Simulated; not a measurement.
## The stack of 1T-ZrS2 under 1T-HfS2, upper layer turned by 180° under a gate

Aim: charge, voltage and capacitance of the stack of 1T-ZrS2 under 1T-HfS2, upper layer turned by 180° in a field-effect set-up.

Main program and level: unnamed code; plane-wave DFT, PBEsol-D3(BJ), built-in PAW.

## Step 1: Starting point

The cell holds 6 atoms: 4 S, 1 Zr and 1 Hf. Cell: a = 3.660 Å, b = 3.660 Å, c = 49.763 Å, α = 90.0°, β = 90.0°, γ = 120.0°. Regions: layer 1: 1T-ZrS2, 3 atoms (2 S and 1 Zr); layer 2: 1T-HfS2, 3 atoms (2 S and 1 Hf). Vacuum lies along c.

As a file:

```cif
data_structure
_symmetry_space_group_name_H-M 'P 1'
_symmetry_Int_Tables_number 1
_cell_length_a 3.6600
_cell_length_b 3.6600
_cell_length_c 49.7630
_cell_angle_alpha 90.000
_cell_angle_beta 90.000
_cell_angle_gamma 120.000
_cell_volume 577.30
loop_
_atom_site_label
_atom_site_type_symbol
_atom_site_fract_x
_atom_site_fract_y
_atom_site_fract_z
_atom_site_occupancy
S1 S 0.66667 0.33333 0.40592 1
Zr2 Zr 0.00000 0.00000 0.43758 1
S3 S 0.33333 0.66667 0.46924 1
S4 S 0.66667 0.33333 0.52953 1
Hf5 Hf 0.33333 0.66667 0.56180 1
S6 S 0.00000 0.00000 0.59408 1
```

## Step 2: Relaxing the slab

The starting cell is a guess, so the in-plane lattice and the atoms are relaxed first, with the slab cut off from its images along the normal.

The input, input.yaml:

```yaml
crystal:
  lattice:
    - [3.66, 0.0, 0.0]
    - [-1.83, 3.1696529779, 0.0]
    - [0.0, 0.0, 49.7629633198]
  atoms:
    - { symbol: S, position: [0.6666666667, 0.3333333333, 0.4059243793] }
    - { symbol: Zr, position: [0.0, 0.0, 0.4375825034] }
    - { symbol: S, position: [0.3333333333, 0.6666666667, 0.4692406274] }
    - { symbol: S, position: [0.6666666667, 0.3333333333, 0.5295264263] }
    - { symbol: Hf, position: [0.3333333333, 0.6666666667, 0.5618010235] }
    - { symbol: S, position: [0.0, 0.0, 0.5940756207] }
  periodic: [true, true, false]
kpoints:
  mp_grid: { grid: [12, 12, 1] }
hamiltonian:
  xc: pbesol
  dispersion: d3bj
scf:
  occupations: { method: fermi_dirac, width: 0.05 }
  convergence: { dr2_threshold: 1.0e-09 }
relax:
  f_tol: 0.004
  max_steps: 90
  cell: {}
output:
  write_potential: true
  write_density: true
  volumetric_format: npy
```

Command:

```console
$ dft run input.yaml --threads 4 --pin off --max-ram 12288MiB --backend cpu --events-out ev --progress --plain --runs-dir out
```

Numbers of over 12 decimals in the logs are rounded to 6 here.

Log:

```text
Warning: relax.cell: scf.convergence.dr2_threshold = 1e-9 eV is looser than the 1.60032284401e-10 eV advised for a relaxation that steers and ends on the stress (1e-10 eV for each atom of the cell: 6, times the square of relax.cell.stress_2d_tol = 0.05 N/m over 19.4 Å (the atoms' height at the walk's start and 5 Å past either face), 2.582e-2 GPa, over a crystal's default 0.05). What an SCF threshold leaves in a stress goes as its square root, and in the free energy as the threshold itself, and one threshold admits the most on a small cell: [figures from the program's tests cut] Set scf.convergence.dr2_threshold to 1.60032284401e-10 eV or tighter. [rest of the remark cut]
Engine: dft, x86_64-unknown-linux-gnu
Pseudopotentials: kind: paw
Pseudopotential: S, paw, valence charge 6, recommended cutoff 420 eV (normal), S.paw
Pseudopotential: Zr, paw, valence charge 12, recommended cutoff 420 eV (normal), Zr.paw
Pseudopotential: Hf, paw, valence charge 26, recommended cutoff 420 eV (normal), Hf.paw
Functional definition: PBEsol
  exchange = pbesol_x
  correlation = pbesol_c
Crystal: 6 atoms, lattice volume = 577.297 Å³
Basis set: ecut = 420 eV, 11171 PW (Γ), exchange–correlation on 50×50×720 points (8 copies of the dense FFT grid, shifted against one another)
Bands: 38, of which v1, the nominal top of the filled ones, is band 31 counted from 1 (30 counted from 0)
Symmetry: 6 space group operations
Space group: P3m1 (ITA 156), of the structure as read, at distance tolerance 8.3e-5 Å
k-points: 19 of 144 (time reversal used)
Non-local potential: S, projectors of the file, l = 0: 2, l = 1: 2, l = 2: 2
Non-local potential: Zr, projectors of the file, l = 0: 3, l = 1: 2, l = 2: 2, l = 3: 2
Non-local potential: Hf, projectors of the file, l = 0: 3, l = 1: 2, l = 2: 2, l = 3: 3
PAW form: soft (Blöchl's): semilocal exchange-correlation on the pseudo side does not see the compensation charge
PAW frozen core: S, regenerated for the run's functional, and the local potential with it (the file was generated under x = pbe(κ = 0.804, μ = 0.219515), c = pbe(β = 0.066725))
PAW frozen core: Zr, regenerated for the run's functional, and the local potential with it (the file was generated under x = pbe(κ = 0.804, μ = 0.219515), c = pbe(β = 0.066725))
PAW frozen core: Hf, regenerated for the run's functional, and the local potential with it (the file was generated under x = pbe(κ = 0.804, μ = 0.219515), c = pbe(β = 0.066725))
PAW one-centre angular grid: S, 110 points (default); XC on 64 Gauss nodes
PAW one-centre angular grid: Zr, 590 points (default); XC on 64 Gauss nodes
PAW one-centre angular grid: Hf, 590 points (default); XC on 64 Gauss nodes
Initial density: superposition of atomic densities (neutral atoms: chi_scale 0, normalization atom), corrected by the library's trained network
Initial wavefunctions: pseudopotential atomic-orbital guess
Functional: x = pbesol(κ = 0.804, μ = 0.123457), c = pbesol(β = 0.046)
SCF iter   1: F=—  HF=-23276.495898 eV  |F-HF|=—  |Δ(HF+E_count)|=         —  Δρ=2.71e-3  dr2=9.96e-2  ethr=1.77e-3  ⟨swp⟩=11.4  Hψ=4399  notcnv=0  defer=3
preconditioner: auto → Resta (q_TF=auto, 1.881 Å⁻¹)  ε∞=2.2  [insulator: Δε(μ)=0.569 eV  Ē_g=9.734 eV  σ=0.050 eV  W_gap=0.99  n_scr=28 (ndim 8)  ℏωp=10.5 eV  f_vac=0.741  D(μ)=0.01/eV (n_scr^D=0)  ε∞_Penn≈2.2  vacuum switching on, ρ_ref=6.9e-3 e/Å³]
SCF iter   2: F=—  HF=-23276.486256 eV  |F-HF|=—  |Δ(HF+E_count)|=   9.64e-3  Δρ=1.34e-3  dr2=4.06e-2  ethr=1.61e-4  ⟨swp⟩=4.1  Hψ=1756  notcnv=0  defer=22
SCF iter   3: F=—  HF=-23276.479722 eV  |F-HF|=—  |Δ(HF+E_count)|=   6.53e-3  Δρ=5.37e-4  dr2=2.58e-3  ethr=6.55e-5  ⟨swp⟩=2.4  Hψ=1056  notcnv=0  defer=22
SCF iter   4: F=—  HF=-23276.480426 eV  |F-HF|=—  |Δ(HF+E_count)|=   7.04e-4  Δρ=3.46e-4  dr2=3.55e-3  ethr=4.16e-6  ⟨swp⟩=2.9  Hψ=1533  notcnv=0  defer=22
SCF iter   5: F=—  HF=-23276.480249 eV  |F-HF|=—  |Δ(HF+E_count)|=   1.77e-4  Δρ=1.16e-4  dr2=7.54e-5  ethr=4.16e-6  ⟨swp⟩=2.5  Hψ=1016  notcnv=0  defer=22
SCF iter   6: F=—  HF=-23276.480354 eV  |F-HF|=—  |Δ(HF+E_count)|=   1.05e-4  Δρ=6.57e-5  dr2=1.33e-4  ethr=1.22e-7  ⟨swp⟩=3.2  Hψ=1695  notcnv=0  defer=22
SCF iter   7: F=—  HF=-23276.480338 eV  |F-HF|=—  |Δ(HF+E_count)|=   1.64e-5  Δρ=2.35e-5  dr2=1.46e-5  ethr=1.22e-7  ⟨swp⟩=2.7  Hψ=1289  notcnv=0  defer=22
SCF iter   8: F=—  HF=-23276.480337 eV  |F-HF|=—  |Δ(HF+E_count)|=   9.18e-7  Δρ=1.83e-5  dr2=1.10e-5  ethr=2.35e-8  ⟨swp⟩=2.9  Hψ=1651  notcnv=0  defer=22
SCF iter   9: F=—  HF=-23276.480335 eV  |F-HF|=—  |Δ(HF+E_count)|=   1.65e-6  Δρ=9.21e-6  dr2=2.08e-6  ethr=1.78e-8  ⟨swp⟩=2.2  Hψ=857  notcnv=0  defer=22
SCF iter  10: F=—  HF=-23276.480387 eV  |F-HF|=—  |Δ(HF+E_count)|=   5.23e-5  Δρ=3.42e-6  dr2=1.59e-7  ethr=3.35e-9  ⟨swp⟩=2.5  Hψ=1226  notcnv=0  defer=22
SCF iter  11: F=—  HF=-23276.480387 eV  |F-HF|=—  |Δ(HF+E_count)|=   8.06e-8  Δρ=1.29e-6  dr2=2.62e-8  ethr=2.57e-10  ⟨swp⟩=2.9  Hψ=1630  notcnv=0  defer=22
SCF iter  12: F=—  HF=-23276.480387 eV  |F-HF|=—  |Δ(HF+E_count)|=   2.68e-9  Δρ=5.06e-7  dr2=1.93e-9  ethr=4.22e-11  ⟨swp⟩=2.7  Hψ=1129  notcnv=0  defer=22
SCF iter  13: F=-23276.480387 eV  HF=-23276.480387 eV  |F-HF|=1.16e-10  |Δ(HF+E_count)|=  4.58e-10  Δρ=1.64e-7  dr2=5.23e-10  ethr=1.61e-12  ⟨swp⟩=11.2  Hψ=5833  notcnv=0
SCF 1 converged in 13 iterations: F = -23276.480387 eV  dr2 = 5.23e-10
  greatest PAW one-centre occupation: 0.998 electrons in one spin orbital (limit 2), on the Hf atom at site 4 (counted from 0), in its partial waves of l = 3
relax step   1: F+E_penalty+E_count = -23276.48038732 eV  Δ(F+E_penalty+E_count) = +0.000e0 eV  max|allowed force component| = 2.034e0 eV/Å  Δτ_max = 0.0000 Å  P = -11.260 N/m  Ω = 577.297 Å³  fix = [c, alpha, beta]  reactions: c -0.000 N/m  (13 SCF iters, accepted)
Crystal: 6 atoms, lattice volume = 566.045 Å³
Basis set: ecut = 420 eV, 10919 PW (Γ), exchange–correlation on 50×50×720 points (8 copies of the dense FFT grid, shifted against one another)
Initial density: handed on by an earlier stage of this run
Initial wavefunctions: those handed on with the density
iter 1 solved again at ethr=7.74e-4 eV; its pass at ethr=3.10e-3 eV (dr2=4.80e-1 eV) is discarded
SCF iter   1: F=—  HF=-23277.249537 eV  |F-HF|=—  |Δ(HF+E_count)|=         —  Δρ=4.89e-3  dr2=5.47e-1  ethr=7.74e-4  ⟨swp⟩=2.4  Hψ=5326  notcnv=0  defer=2
[...]
SCF 3 converged in 14 iterations: F = -23277.205397 eV  dr2 = 2.26e-10
relax step   3: F+E_penalty+E_count = -23277.20539712 eV  Δ(F+E_penalty+E_count) = -7.785e-2 eV  max|allowed force component| = 6.336e-2 eV/Å  Δτ_max = 0.1940 Å  P = -0.311 N/m  Ω = 552.969 Å³  energy of the carried Pulay correction = +5.572e-4 eV  fix = [c, alpha, beta]  reactions: c -0.000 N/m  (14 SCF iters, accepted)
[...]
relax step   4: F+E_penalty+E_count = -23277.19796153 eV  Δ(F+E_penalty+E_count) = +7.436e-3 eV  max|allowed force component| = 1.987e-1 eV/Å  Δτ_max = 0.1949 Å  P = +0.114 N/m  Ω = 550.944 Å³  energy of the carried Pulay correction = +6.046e-4 eV  fix = [c, alpha, beta]  (14 SCF iters, rejected (line search))
[...]
relax step   5: F+E_penalty+E_count = -23277.21561016 eV  Δ(F+E_penalty+E_count) = -1.021e-2 eV  max|allowed force component| = 3.540e-2 eV/Å  Δτ_max = 0.0683 Å  P = +0.017 N/m  Ω = 551.945 Å³  energy of the carried Pulay correction = +5.812e-4 eV  fix = [c, alpha, beta]  reactions: c +0.000 N/m  (14 SCF iters, accepted)
[...]
relax step   6: F+E_penalty+E_count = -23277.21679090 eV  Δ(F+E_penalty+E_count) = -1.181e-3 eV  max|allowed force component| = 2.076e-2 eV/Å  Δτ_max = 0.0328 Å  P = -0.081 N/m  Ω = 552.022 Å³  energy of the carried Pulay correction = +5.794e-4 eV  fix = [c, alpha, beta]  reactions: c -0.000 N/m  (11 SCF iters, accepted)
[...]
relax step   7: F+E_penalty+E_count = -23277.21683928 eV  Δ(F+E_penalty+E_count) = -4.838e-5 eV  max|allowed force component| = 6.861e-4 eV/Å  Δτ_max = 0.0032 Å  P = -0.003 N/m  Ω = 551.933 Å³  energy of the carried Pulay correction = +5.814e-4 eV  fix = [c, alpha, beta]  reactions: c -0.000 N/m  (8 SCF iters, accepted)
Basis set: ecut = 420 eV, 10577 PW (Γ), exchange–correlation on 48×48×720 points (8 copies of the dense FFT grid, shifted against one another)
Initial wavefunctions: pseudopotential atomic-orbital guess (no wavefunctions were taken with the density)
iter 1 solved again at ethr=8.71e-8 eV; its pass at ethr=3.10e-3 eV (dr2=5.40e-5 eV) is discarded
SCF iter   1: F=—  HF=-23277.216100 eV  |F-HF|=—  |Δ(HF+E_count)|=         —  Δρ=1.69e-5  dr2=1.92e-7  ethr=8.71e-8  ⟨swp⟩=6.7  Hψ=8652  notcnv=0
preconditioner: auto → Resta (q_TF=auto, 1.895 Å⁻¹)  ε∞=2.1  [insulator: Δε(μ)=0.844 eV  Ē_g=10.070 eV  σ=0.050 eV  W_gap=1.00  n_scr=30 (ndim 8)  ℏωp=10.7 eV  f_vac=0.756  D(μ)=0.00/eV (n_scr^D=0)  ε∞_Penn≈2.1  vacuum switching on, ρ_ref=7.4e-3 e/Å³]
SCF iter   2: F=—  HF=-23277.216192 eV  |F-HF|=—  |Δ(HF+E_count)|=   9.26e-5  Δρ=1.10e-5  dr2=2.81e-7  ethr=3.10e-10  ⟨swp⟩=4.1  Hψ=2213  notcnv=0
SCF iter   3: F=—  HF=-23277.216192 eV  |F-HF|=—  |Δ(HF+E_count)|=   2.89e-8  Δρ=5.59e-6  dr2=4.74e-8  ethr=3.10e-10  ⟨swp⟩=2.4  Hψ=1329  notcnv=0
SCF iter   4: F=—  HF=-23277.216192 eV  |F-HF|=—  |Δ(HF+E_count)|=   2.53e-8  Δρ=2.35e-6  dr2=2.82e-8  ethr=7.64e-11  ⟨swp⟩=3.3  Hψ=1611  notcnv=0
SCF iter   5: F=—  HF=-23277.216192 eV  |F-HF|=—  |Δ(HF+E_count)|=   2.81e-9  Δρ=7.37e-7  dr2=5.18e-9  ethr=4.55e-11  ⟨swp⟩=2.9  Hψ=1183  notcnv=0
SCF iter   6: F=-23277.216192 eV  HF=-23277.216192 eV  |F-HF|=6.91e-11  |Δ(HF+E_count)|=  3.27e-10  Δρ=3.52e-7  dr2=1.98e-10  ethr=1.61e-12  ⟨swp⟩=14.8  Hψ=7139  notcnv=0
SCF 8 converged in 6 iterations: F = -23277.216192 eV  dr2 = 1.98e-10
relax step   8: F+E_penalty+E_count = -23277.21619222 eV  Δ(F+E_penalty+E_count) = +6.471e-4 eV  max|allowed force component| = 5.213e-4 eV/Å  Δτ_max = 0.0000 Å  P = -0.002 N/m  Ω = 551.933 Å³  fix = [c, alpha, beta]  reactions: c -0.000 N/m  stress off target by 1.80e-3 N/m on what of the cell is left free  SCF on the basis re-selected at this cell (its energy is not comparable with the rows above)  (6 SCF iters)
basis re-selected at this cell: Δ(F+E_penalty+E_count) = +6.471e-4 eV, ΔP = +0.001 N/m vs the last step (what re-selecting the basis moved, of the pressure what is left beyond the Pulay correction that the steps carried, after the strain that the cell walked since its last selection, with what the two solves' SCF thresholds leave and, on support functions, any second-order correction that the steps lacked; it is no measure of the basis error at this ecutwfc). The dense FFT grid was sized anew with the basis: this SCF ran on 24×24×360 points, the steps before it on 25×25×360, so part of this shift can come from that change (see relax.cell in the input reference). [rest of the remark cut]
WARN: The output density's exchange-correlation potential varies sharply where the density is thin. Do not read a vacuum level from v_tot or v_xc, or from such a field of the output density. On a cell that repeats whose density bears no net charge and no dipole along the vacuum's axis use v_es (v_loc + v_h of the components); under efield.dipole_correction with no amplitude use v_es + v_field, which holds any externa [...]
SCF converged after 6 iterations
Free energy (F): -23277.216192 eV
Harris-Foulkes:  -23277.216192 eV  (|F-HF|=6.91e-11)
Internal energy: -23277.216181 eV  (E = F + TS)
E sigma→0 (E₀):  -23277.216187 eV
Entropy (-TS):   -0.000011 eV (-0.002 meV/atom)
Fermi energy:    -5.834298 eV
--- Per-component energies (eV) ---
  E_band       = -1272.122848
  E_kinetic    = 1184.419807
  E_local      = -294105.683323  (includes V_loc(G=0)·N_el)
  E_nonlocal   = -1043.826850
  E_hartree    = 146090.097583
  E_xc         = -844.240626
  E_vxc        = -807.730813  (∫ρ·V_xc dr)
  E_paw        = -12042.918854  (= ΣΔE_a)
  E_vpaw       = 1320.502230  (= ΣTr[D̂ρ^β])
  E_aug_tail   = 0.000027  (compensation charges beyond the density's cutoff)
  E_ewald      = 137484.849117
  E_disp       = -1.577673  (pairwise vdW)
  E_core_change = 1.664609  (= ΣΔE_core)
  E_smearing   = -0.000011  (= −TS)
  E_closure    = 0.000000  (closes the sum)
  Σ components = -23277.216192   (vs F -23277.216192, Δ=0.00e0)
--- Forces (eV/Å), atoms counted from 1 ---
  atom   1  S      0.00000000     0.00000000    -0.00052194
  atom   2  Zr    -0.00000000    -0.00000000     0.00021791
  atom   3  S      0.00000000    -0.00000000    -0.00030908
  atom   4  S      0.00000000    -0.00000000     0.00043092
  atom   5  Hf    -0.00000000    -0.00000000     0.00001008
  atom   6  S      0.00000000     0.00000000     0.00016830
  max |Σ_I F_I| component: 3.81e-6 eV/Å
--- 2D stress c σ (N/m, compression-positive) ---
       -0.001801       0.000000      -0.000000
        0.000000      -0.001801      -0.000000
       -0.000000      -0.000000      -0.000000
  P = ½ c Tr σ = -0.0018 N/m
--- Band table (eV; the first three rows and the last of 19) ---
  k-point 0: bands = [... 27 lower, -6.3752, -6.3752, -6.2333, -6.2333, -4.6394, -4.6394, -4.3634, -4.3634, ... 3 higher]
  k-point 1: bands = [... 27 lower, -6.7567, -6.6056, -6.5254, -6.4534, -4.5772, -4.3647, -4.3353, -4.0867, ... 3 higher]
  k-point 2: bands = [... 27 lower, -7.0927, -7.0164, -6.8450, -6.5086, -4.6901, -4.5151, -3.8431, -3.5356, ... 3 higher]
  k-point 18: bands = [... 27 lower, -8.3405, -8.1870, -8.0068, -7.8360, -3.7720, -3.5908, -3.1401, -3.0678, ... 3 higher]
  the weakly bound empty levels are not read free of the cell's end (no_gap_told)
--- Relaxed structure (7 steps of the walk, 6 accepted, 1 SCFs on fresh bases) ---
  F+E_penalty+E_count = -23277.21619222 eV   max|allowed force component| = 5.213e-4 eV/Å   (the final SCF, on the basis selected at the relaxed cell)
  cell:  # Å, volume = 551.9332 Å³
    - [3.578696, 0.0, 0]
    - [-1.789348, 3.099242, 0]
    - [0, 0, 49.7629633198]
  atoms:
    - { symbol: S, position: [0.666667, 0.333333, 0.413433] }
    - { symbol: Zr, position: [0, 0, 0.442965] }
    - { symbol: S, position: [0.333333, 0.666667, 0.472442] }
    - { symbol: S, position: [0.666667, 0.333333, 0.527345] }
    - { symbol: Hf, position: [0.333333, 0.666667, 0.556419] }
    - { symbol: S, position: [0, 0, 0.585547] }
```

Elapsed: 1.7 min, on 4 threads of Intel Xeon 6975P-C (Granite Rapids), shared host; peak memory 1.2 GiB.

Step by step:

```csv
step,energy less that of the first step (eV),largest force component (eV/Å),volume (Å³)
1,0.0000,2.0335,577.30
2,-0.6472,0.2313,566.05
3,-0.7250,0.0634,552.97
4,-0.7176,0.1987,550.94
5,-0.7352,0.0354,551.95
6,-0.7364,0.0208,552.02
7,-0.7365,0.0007,551.93
8*,-0.7358,0.0005,551.93
```

Relaxation steps marked * repeat the geometry before them on a plane-wave basis chosen anew for their cell, so energy and pressure can jump there. Relaxation step 4 was tried and not accepted.

The run keeps the 6 symmetry operations that it works with, so distortions that break them were not tested.

```csv
cell as run,before,after,change
a (Å),3.660,3.579,-2.2 %
b (Å),3.660,3.579,-2.2 %
```

The atoms that moved most (Å, along periodic axes as changes of fractional coordinates times the final cell, across vacuum about the mean position):

```csv
atom,dx,dy,dz,length
S6,0.000,0.000,-0.424,0.424
S1,0.000,0.000,0.374,0.374
Zr2,0.000,0.000,0.268,0.268
Hf5,0.000,0.000,-0.268,0.268
S3,0.000,0.000,0.159,0.159
S4,0.000,0.000,-0.109,0.109
```

Final coordinates:

```xyz
6
Lattice="3.5787 0.0000 0.0000 -1.7893 3.0992 0.0000 0.0000 0.0000 49.7630" Properties=species:S:1:pos:R:3
S     1.7893    1.0331   20.5736
Zr    0.0000    0.0000   22.0433
S     0.0000    2.0662   23.5101
S     1.7893    1.0331   26.2422
Hf    0.0000    2.0662   27.6890
S     0.0000    0.0000   29.1386
```

The lattice constant a goes from 3.660 to 3.579 Å.

[end of part 1 of 4]

[Logs are printed without paths, hosts, clocks, repeated set-up lines and the standing remarks that a program may print on its own settings, such as how far it seeks lower states.]

[Hosts, paths, dates, database ids (printed as entryN), source tags and the programs' standing remarks are cut or masked in the printed files.]

[Maps of the electrostatic potential energy from the program leave out the sawtooth potential of an applied field or a dipole correction, so their vacuum need not be flat; planar profiles and work functions include it.]
